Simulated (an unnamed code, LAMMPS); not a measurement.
# Hybrid functionals on glassy 65SiO2-8Al2O3-28SrO (mol %) (115 atoms), part 3 of 3

Wanted: a ladder of functionals for glassy 65SiO2-8Al2O3-28SrO (mol %) (115 atoms) at one geometry.

unnamed code; Kohn-Sham DFT, PBE, PAW (set soft_2), plane waves.

The cell: 26 Si, 6 Al, 11 Sr and 72 O. The quench rate of 20 K/ps is many orders above laboratory rates. The network of bonds at the start is that of the classical potential that made the cell. The Brillouin zone is sampled at Γ only, in a cell whose shortest periodic width is 12 Å.

So far. Step 7 (Functional PBE0): Forces differ from the reference by 179 meV/Å r.m.s., 14 % of their size; the pressure by -4.3 GPa and the gap by +2.3 eV. It took 5.4 min and 17 cycles; the reference's time can't be set against it, since the two runs asked for unlike analyses. Step 8 (Functional PBEsol): Forces differ from the reference by 50 meV/Å r.m.s., 3.9 % of their size; the pressure by -2.9 GPa and the gap by -0.067 eV.

### 9. A run with a doubtful setting

The input is spoilt on purpose; the run shows how that looks.

This step: Kohn-Sham DFT, gga, PAW (set soft_2), plane waves (unnamed code).

Contents of input.yaml:

```yaml
crystal:
  lattice:
    - [11.76629, 0.0, 0.0]
    - [0.0, 11.76629, 0.0]
    - [0.0, 0.0, 11.76629]
  atoms:
    [... the 115 atom lines of step 3 ...]
kpoints:
  mp_grid: { grid: [1, 1, 1] }
hamiltonian:
  xc: gga
scf:
  occupations: { method: gaussian, width: 0.05 }
  max_iter: 75
output:
  forces: true
```

On the command line:

```bash
$ dft run input.yaml --threads 4 --pin off --max-ram 8192MiB --backend cpu --events-out ev --progress --plain --runs-dir out
```

Numbers of over 12 decimals in the logs are rounded to 6 here.

The program printed:

```text
Error: YAML parse error: error: line 125 column 7: hamiltonian.xc: unknown variant `gga`, expected one of `lda`, `lda-pw`, `pw92`, `pbe`, `pbesol`, `rpbe`, `revpbe`, `blyp`, `pbe0`, `revpbe0`, `b3lyp`, `b3lyp5`, `hse06`, `wpbeh`, `hiss`, `lc_wpbe`, `cam_b3lyp`, `hf`, `r2scan`, `r2scanh`, `r2scan0`, `r2scan50`
   --> <input>:125:7
    |
123 |   mp_grid: { grid: [1, 1, 1] }
124 | hamiltonian:
125 |   xc: gga
    |       ^ hamiltonian.xc: unknown variant `gga`, expected one of `lda`, `lda-pw`, `pw92`, `pbe`, `pbesol`, `rpbe`, `revpbe`, `blyp`, `pbe0`, `revpbe0`, `b3lyp`, `b3lyp5`, `hse06`, `wpbeh`, `hiss`, `lc_wpbe`, `cam_b3lyp`, `hf`, `r2scan`, `r2scanh`, `r2scan0`, `r2scan50`
126 | scf:
127 |   occupations: { method: gaussian, width: 0.05 }
    |
```

It took 0.03 s on 4 threads of Intel Xeon Platinum 8488C (Sapphire Rapids), shared host; peak memory 0.028 GiB.

The run ended with an error.

The program's message: “Error: YAML parse error: error: line 125 column 7: hamiltonian.xc: unknown variant `gga`, expected one of `lda`, `lda-pw`, `pw92`, `pbe`, `pbesol`, `rpbe`, `revpbe`, `blyp`, `pbe0`, `revpbe0`, `b3lyp` …”

The fault in the input: an unknown functional (hamiltonian.xc = "gga"). The fix is to type the functional by a name that the program lists.

### 10. With basis.ecutrho_ratio = 8

Changed here: basis.ecutrho_ratio = 8.

This step: Kohn-Sham DFT, PBE, PAW (set soft_2), plane waves (unnamed code).

input.yaml, the sections that differ from step 9:

```yaml
hamiltonian:
  xc: pbe
scf:
  occupations: { method: gaussian, width: 0.05 }
output:
  forces: true
  stress: true
  populations: true
  dos:
    method: { smearing: { sigma: 0.15 } }
    de: 0.1
    projected: { site_lists: { Al: [Al], O: [O], Si: [Si], Sr: [Sr] } }
  eigenvalues: true
basis:
  ecutrho_ratio: 8
# crystal, kpoints: as in step 9
```

The program printed:

```text
[...]
Crystal: 115 atoms, lattice volume = 1628.991 Å³
Basis set: ecut = 420 eV, 31799 PW (Γ), exchange–correlation on 240×240×240 points (8 copies of the dense FFT grid, shifted against one another)
Bands: 447, of which v1, the nominal top of the filled ones, is band 332 counted from 1 (331 counted from 0)
Symmetry: 1 space group operations
[...]
k-points: 1
[...]
SCF iter   1: F=—  HF=-99734.630401 eV  |F-HF|=—  |Δ(HF+E_count)|=         —  Δρ=1.91e-3  dr2=8.27e-2  ethr=1.77e-3  ⟨swp⟩=7.0  Hψ=2305  notcnv=0  defer=100
[...]
SCF iter   8: F=—  HF=-99734.642345 eV  |F-HF|=—  |Δ(HF+E_count)|=   2.01e-6  Δρ=7.89e-6  dr2=8.66e-7  ethr=2.70e-10  ⟨swp⟩=2.0  Hψ=656  notcnv=0  defer=111
SCF iter   9: F=-99734.642345 eV  HF=-99734.642345 eV  |F-HF|=4.63e-8  |Δ(HF+E_count)|=   6.04e-8  Δρ=1.60e-6  dr2=5.13e-8  ethr=1.51e-11  ⟨swp⟩=18.0  Hψ=3038  notcnv=0
SCF 1 converged in 9 iterations: F = -99734.642345 eV  dr2 = 5.13e-8
[...]
SCF converged after 9 iterations
Free energy (F): -99734.642345 eV
[...]
Internal energy: -99734.642345 eV  (E = F + TS)
E sigma→0 (E₀):  -99734.642345 eV
Fermi energy:    6.168851 eV
[...]
Σ components = -99734.642345   (vs F -99734.642345, Δ=0.00e0)
--- Forces (eV/Å), atoms counted from 1 ---
  atom   1  Si    -1.72596630     1.04603019     0.37928717
  atom   2  Si    -1.37124817     0.77341278    -1.16835894
  atom   3  Si     0.65420038     1.59572948    -0.89940219
  atom   4  Si     3.79648595     3.39863540     1.26479562
[...]
atom 115  O     -0.65682539     0.31951157     2.09628642
  max |Σ_I F_I| component: 4.63e-5 eV/Å
--- Stress (GPa, compression-positive) ---
        4.784589       0.066148      -1.305713
        0.066147       3.835605      -1.792225
       -1.305713      -1.792227       3.981185
  P = ⅓ Tr σ = 4.2005 GPa (42.005 kbar)
--- Band table (eV) ---
[...]
--- Löwdin populations: 115 sites ---
  site symbol       q [e]
     0     Si      2.3126
     1     Si      2.2224
     2     Si      2.3639
[...]
114      O      6.7995
  spilling = 0.013086 (of n_electrons = 664.000000)
```

Elapsed: 24 s, on 4 threads; peak memory 3.3 GiB; 88 s of CPU time.

Forces differ from the reference by 0.009 meV/Å r.m.s., 7.0e-4 % of their size.

### 11. The ladder side by side

Differences are against the plane-wave reference (Kohn-Sham DFT, PBE, PAW (set soft_2), plane waves), whose r.m.s. force component is 1.28 eV/Å. Energies are set beside the reference only for runs with its functional, potentials and electron count. Times are for 4 threads of Intel Xeon Platinum 8488C (Sapphire Rapids), shared host. The reference's time includes grids, which some other runs skip.

```tsv
run	Δ force, r.m.s. (meV/Å)	share of r.m.s. force (%)	Δ energy (meV/atom)	Δ pressure (GPa)	Δ gap (eV)	cycles	time	host memory (GiB)
reference	-	-	-	-	-	9	23 s	2.3
functional HSE06	176	13.8	-	-4.23	1.53	16	5.2 min	5.8
functional r2SCAN (500 eV)	147	11.5	-	-4.26	0.502	10	48 s	4.8
functional LDA	160	12.5	-	-6.91	-0.204	10	20 s	2.2
functional PBE0	179	14.0	-	-4.33	2.29	17	5.4 min	5.8
functional PBEsol	50.1	3.92	-	-2.90	-0.0673	10	21 s	2.3
basis.ecutrho_ratio = 8	0.009	7.0e-4	-0.0031	0	0	9	24 s	3.3
```

### 12. The reference in detail

With the settings judged, the reference run is read for its physics.

Neighbours are counted within 2.12 Å (O-Si), 3.05 Å (O-Sr), 2.33 Å (O-Al).

Length of the force by element and coordination:

```tsv
element	coordination	atoms	mean length of the force (eV/Å)	spread	least	most
Al	all	6	2.17	0.838	0.449	3.11
O	all	72	1.87	0.930	0.258	4.69
O	2	38	1.62	0.733	0.258	3.47
O	3	28	2.04	0.896	0.775	4.01
O	4	6	2.68	1.43	0.881	4.69
Si	all	26	2.48	1.40	0.398	5.45
Sr	all	11	0.784	0.327	0.267	1.28
Sr	3	1	0.406	0	0.406	0.406
Sr	4	1	0.819	0	0.819	0.819
Sr	5	6	0.848	0.323	0.268	1.28
Sr	6	2	1.02	0.011	1.01	1.03
Sr	7	1	0.267	0	0.267	0.267
```

Löwdin charges by element and coordination (they lack the spilled electrons, 0.076 e an atom on average):

```tsv
element	coordination	atoms	mean charge (e)	spread	least	most
Al	all	6	1.31	0.0369	1.24	1.36
O	all	72	-0.881	0.0879	-1.08	-0.778
O	2	38	-0.823	0.0405	-0.967	-0.778
O	3	28	-0.928	0.0744	-1.05	-0.816
O	4	6	-1.03	0.054	-1.08	-0.915
Si	all	26	1.71	0.0521	1.63	1.79
Sr	all	11	1.80	0.0207	1.75	1.82
Sr	3	1	1.79	0	1.79	1.79
Sr	4	1	1.81	0	1.81	1.81
Sr	5	6	1.79	0.0217	1.75	1.82
Sr	6	2	1.79	0.0221	1.77	1.81
Sr	7	1	1.82	0	1.82	1.82
```

States in the cell by windows of 1 eV, zero at the Fermi level; the larger projections on atomic orbitals stand beside the total:

```tsv
from (eV)	to (eV)	total	O p	Si p
-10	-9	17.7	12.6	1.6
-9	-8	23.7	17.7	3.0
-8	-7	32.2	24.6	4.7
-7	-6	40.8	32.7	4.1
-6	-5	64.4	54.9	4.1
-5	-4	78.9	71.7	2.5
-4	-3	79.7	74.7	1.6
-3	-2	60.2	57.5	0.8
-2	-1	17.2	16.4	0.2
-1	1	0.0	0.0	0.0
1	2	2.0	0.1	0.0
2	3	10.4	0.6	0.4
3	4	22.2	1.2	1.4
4	5	44.9	2.2	4.6
```

The curve was stored every 0.10 eV, coarse against its broadening of 0.08 eV, so these counts are rough.

Between -26 and -10 eV lie 227 more states.

The levels nearest the highest filled one (over half full), pooled over k-points and spins:

```tsv
level less the highest filled one (eV)	occupation
-0.287	2
-0.216	2
-0.108	2
-0.102	2
-0.0034	2
0	2
3.12	0
3.87	0
3.98	0
4.19	0
4.43	0
4.49	0
```

Electrostatic potential energy in the ab plane at fractional z = 0.533, with atoms of Si and Al and Sr and O within 0.2 Å of it. With pseudopotentials it is smooth inside the atoms' cores, unlike the true potential.

Values in eV, 13 rows by 16 columns, each cell a mean:
```
-28 -42  -8   8   8   3  -5   0   5   7   7  -1 -31 -32  -2   3
  0  -5   5   8   6  -4 -32 -11   5   8   7  -1 -34 -35  -2   6
 10  10  10  10   9   4  -1   3   6  -4   5   8   4   4   8  10
 10  10   9   9  10   9   8   6   0 -25  -3  10  10   0   4   9
  5   5  -4  -2   7  10  10   7   2   3   8  10  10  -9 -32 -10
-29 -10  -4  -8   4  10  10   4  -6   8  10  10   5 -15 -34 -16
  5   6  -1   1   8  10   8  -4 -20  -2   8   9 -18 -32   4   8
  9   9   9   7   2   3 -11 -25 -43 -17   2   5   1   3   9   8
  3   8   9   0 -11  -8 -31 -13  -4   1   0   7   6   7   3  -1
 -2   7  -3 -37  -6   5   8   9   8   8   9  10   9   6  -4 -14
  4   8   7  -6  -5   2   7   9   5   3   7  10  10   8   3   0
 -2   9   8   0 -15 -15 -13   8   2  -1   5   9  10   9   8  -8
-23 -13  -2  -3   6   6   7   7   5   4   7   7   5   4   6 -24
```
Columns run along a (11.8 Å; values clipped at the 3rd and 97th percentile), rows up along b (11.8 Å). Atoms in or near the plane, at fractional coordinates: Si at (0.52, 0.43), Si at (0.90, 0.61), Si at (0.07, 0.96), Al at (0.17, 0.58), Sr at (0.81, 0.91), O at (0.98, 0.06), O at (0.41, 0.36), O at (0.21, 0.25), O at (0.81, 0.49).

Valence density in the ab plane at fractional z = 0.533, with atoms of Si and Al and Sr and O within 0.2 Å of it. It is the smooth field of the valence electrons, not physical close to the nuclei.

Ten steps, logarithmic in the rise over the least value, from '0' (0.0 e/Å³) to '9' (6.4 e/Å³), each cell a mean:
```
532244432111232100000001467653234
333332210013565420000002677775212
234432100024676521000002577774211
123221000013566421122111356653100
011110110001233222455421123332100
000001222100011124688631113454210
000012343200000124788631124665421
111112333100000123455420024566432
554322222100001233332100012444334
887521111100002456431000023432246
897521122100013577531000246664357
665322344210012456531001479985334
222112344321122344332212479974211
000001234323455531344432345642100
000001123335799753456653222221000
100012344335899743356653211111222
310125776434576431123432111122444
421147998532222110001110000113555
310136887432211000000000000012444
210013555444442111121112210001222
321012233457774212332223321001234
753123443457875322332233321002478
974345664345553211111112211012589
864356664222221100000001123322478
```
Columns run along a (11.8 Å), rows up along b (11.8 Å). Atoms in or near the plane, at fractional coordinates: Si at (0.52, 0.43), Si at (0.90, 0.61), Si at (0.07, 0.96), Al at (0.17, 0.58), Sr at (0.81, 0.91), O at (0.98, 0.06), O at (0.41, 0.36), O at (0.21, 0.25), O at (0.81, 0.49).

Mean Löwdin charges: Al +1.31, O -0.88, Si +1.71, Sr +1.80 e (they miss 1.3 % of the electrons, so they add up to more than the cell's charge).

### 13. Structure statistics

These statistics describe the geometry on which the runs were made.

Density 3.07 g/cm³, 14.17 Å³ an atom.

g(r), total and by pair (bins of 0.2 Å):

```tsv
r (Å)	total	O-O	O-Si	O-Sr	O-Al	Si-Si	Si-Sr
1.50	1.56	0.00	5.50	0.00	0.00	0.00	0.00
1.70	2.89	0.00	8.21	0.00	8.55	0.00	0.00
1.90	0.20	0.00	0.10	0.00	2.63	0.00	0.00
2.10	0.02	0.00	0.00	0.00	0.37	0.00	0.00
2.30	0.04	0.00	0.00	0.30	0.00	0.00	0.00
2.50	1.27	2.40	0.00	2.46	0.45	0.00	0.00
2.70	1.74	3.55	0.05	2.83	0.00	0.00	0.00
2.90	0.63	1.09	0.12	0.50	0.18	1.33	0.00
3.10	0.89	0.79	0.32	1.12	0.31	3.57	0.45
3.30	0.81	0.71	0.38	1.05	0.27	1.46	2.06
3.50	0.93	0.79	1.30	0.67	1.11	0.00	1.67
3.70	1.06	0.71	1.56	0.84	1.31	0.00	2.30
3.90	1.26	0.71	1.98	0.65	1.48	1.40	3.26
4.10	1.17	0.67	1.69	0.82	1.97	1.71	0.95
4.30	1.06	0.70	1.53	0.94	1.54	1.22	0.51
4.50	0.98	1.01	0.87	0.89	1.42	1.23	0.46
4.70	0.92	1.04	0.85	1.23	0.62	0.53	0.41
4.90	1.10	1.45	0.54	1.84	0.44	0.96	0.95
5.10	1.09	1.58	0.76	0.94	0.75	0.81	0.43
5.30	1.08	1.33	0.81	1.08	0.85	1.24	0.48
5.50	0.88	1.02	0.69	0.79	0.79	1.14	1.27
5.70	0.99	0.82	1.21	0.81	0.98	1.60	0.90
```

Bonds by pair of elements; cutoffs follow the first minimum of g(r), held within bounds set by covalent radii, and pairs that aren't listed don't count as bonded:

```tsv
pair A-B	cutoff (Å)	bonds	mean length (Å)	spread (Å)	shortest (Å)	B about A	A about B
O-Si	2.12	104	1.62	0.051	1.51	1.44	4
O-Sr	3.05	56	2.67	0.169	2.33	0.778	5.09
O-Al	2.33	24	1.77	0.079	1.69	0.333	4
```

How many atoms have how many bonded neighbours:

```tsv
element	mean	2	3	4	5	6	7
Al	4	0	0	6	0	0	0
O	2.56	38	28	6	0	0	0
Si	4	0	0	26	0	0	0
Sr	5.09	0	1	1	6	2	1
```

Oxygen atoms by the number of network formers (Si, P, Ge, B, Al, As, Ga) bound to them:

```tsv
network formers bound to O	O atoms	per cent
0	0	0
1	16	22.2
2	56	77.8
```

Network units: each former by its oxygen neighbours and how many of them bridge to another former:

```tsv
former	O neighbours	bridging O	atoms
Si	4	2	3
Si	4	3	10
Si	4	4	13
Al	4	4	6
```

Rings of the network by King's shortest-path rule, up to 12 atoms, one path for each pair of neighbours; H, halogens, alkali and alkaline-earth atoms are left out, and the last column divides by all other atoms, bonded or not:

```tsv
ring size (atoms)	rings	per network atom
8	4	0.038
10	8	0.077
12	9	0.087
```

First main peaks of g(r), for some of the pairs, lie near 2.6 Å (O-O), 1.6 Å (O-Si), 2.6 Å (O-Sr), 1.8 Å (O-Al) and 3.1 Å (Si-Si). With the cutoffs above, all Al atoms have 4, 53 % of O atoms have 2, all Si atoms have 4 and 55 % of Sr atoms have 5 bonded neighbours. 78 % of the oxygens bridge two formers (Si and Al) and 22 % are non-bridging. The commonest Si unit has 4 oxygens, 4 of them shared with other formers (13 of 26 atoms). Rings of 12 atoms are the most common (43 % of those counted); sizes run from 8 to 12, where the search stops.

A closer look about Sr39, which has 7 bonded neighbours where the commonest count for Sr is 5: 8 atoms, nearest first, numbered in the order of the input, with positions taken from that point.

```tsv
atom	x	y	z	distance (Å)	bonds	Löwdin charge (e)	Fx	Fy	Fz (eV/Å)
Sr39	0.00	0.00	0.00	0.00	7	1.82	-0.15	-0.09	-0.20
O55	-0.07	0.84	-2.44	2.58	3	-0.99	0.32	1.10	1.19
O106	-1.70	-0.13	1.96	2.60	3	-0.84	1.93	0.66	-0.05
O81	1.15	-1.53	1.86	2.66	3	-1.02	-1.41	0.06	-0.04
O112	-0.37	2.67	-0.25	2.71	3	-0.95	1.58	-0.77	0.15
O109	0.46	-1.53	-2.23	2.74	3	-0.82	-0.43	-0.57	0.56
O97	2.26	-1.64	-0.36	2.82	3	-0.83	1.03	1.23	0.39
O87	-2.23	-2.05	0.24	3.04	3	-0.86	0.84	-1.16	-0.05
```

The column of bonds counts only the pairs O-Si within 2.12 Å, O-Sr within 3.05 Å, O-Al within 2.33 Å; other neighbours, such as metal atoms beside each other in a compound, aren't counted, and periodic images can show an atom twice.

### 14. Outcome

```
free energy per atom                             : -867.2578 eV/atom
pressure                                         : 4.2 GPa
r.m.s. force component                           : 1.281 eV/Å
gap (highest filled to lowest empty level) : 3.116 eV
wall time of the 7 DFT runs                      : 13 min
```

**Reading.** In order of size, the gap is 2.91 eV (LDA), 3.05 eV (PBEsol), 3.12 eV (PBE), 3.62 eV (r2SCAN), 4.64 eV (HSE06) and 5.41 eV (PBE0). Among the changes of functional, dispersion, potentials or spin set against this reference, functional PBE0 moves the forces most, by 179 meV/Å r.m.s. (14 %). The gap changes by +1.53 eV with HSE06.

Between filled and empty levels lie 3.12 eV (at Γ alone); a semilocal functional tends to put such gaps too low. In a disordered cell it changes from sample to sample, and tail or defect levels can set it. With the cutoffs above, all Al atoms have 4, 53 % of O atoms have 2, all Si atoms have 4 and 55 % of Sr atoms have 5 bonded neighbours. 78 % of the oxygens bridge two formers (Si and Al) and 22 % are non-bridging.

What to keep in mind: The force components of 1.3 eV/Å r.m.s. come partly from thermal motion and partly from the difference between the classical potential and DFT. The pressure of 4.2 GPa is that of one thermal frame, in which the classical model's bond lengths enter as well as the volume, without the kinetic term.

[Logs are printed without paths, hosts, clocks, repeated set-up lines and the standing remarks that a program may print on its own settings, such as how far it seeks lower states.]

[Hosts, paths, dates, database ids (printed as entryN), source tags and the programs' standing remarks are cut or masked in the printed files.]
